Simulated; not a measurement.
Records of electronic-structure calculations.

### Ir in Au(111), 2x2: scattering by a point defect

The cell holds 44 atoms: 43 Au and 1 Ir. Cell: a = 5.768 Å, b = 5.768 Å, c = 25.954 Å, α = 86.8°, β = 93.2°, γ = 120.0°. It derives from Au. Regions: lead, 24 atoms (24 Au); scattering region, 20 atoms (19 Au and 1 Ir). The structure is stacked along c, and the current runs across the ab planes.

| Property | Result |
| --- | --- |
| method | plane-wave DFT, PBE, PAW files; relaxation with the lead's layers held; PAW set soft_1 (and 2 further levels or steps) |
| program | unnamed code |
| settings of one run | cutoff 420 eV, 5×5×1 k-mesh, Fermi-Dirac occupations, smearing width 0.1 eV, face Au(111), defect Ir, site substitutional, lateral cell 2x2, PAW set soft 1 |
| cost | 3 runs, 21 min in all on 4 threads of Arm Neoverse V1, shared host (the runs of this entry) |
| notes | Spin-orbit coupling is left out, which matters for Au and Ir. |
| share of channels that pass, rigid | 0.809 |
| area resistance, rigid | 0.276 fΩ m² |
| resistivity per at.% from the area resistance, times 3/4, rigid | 3.51 µΩ cm |
| share of channels that pass, relaxed | 0.815 |
| area resistance, relaxed | 0.263 fΩ m² |
| resistivity per at.% from the area resistance, times 3/4, relaxed | 3.35 µΩ cm |

The plane of defects adds 0.26 fΩ m². Scaled to one atomic per cent that is 4.5 µΩ cm as it stands and 3.3 with the factor 3/4 for isotropic scattering on a spherical Fermi surface; with the reflection in place of the resistance taken as linear in the density it would be 2.7. These are rough estimates of the dilute value, not bounds. One Ir in each 2x2 cell reflects 18 % of the lead's channels.

[Hosts, paths, dates, database ids (printed as entryN), source tags and the programs' standing remarks are cut or masked in the printed files.]
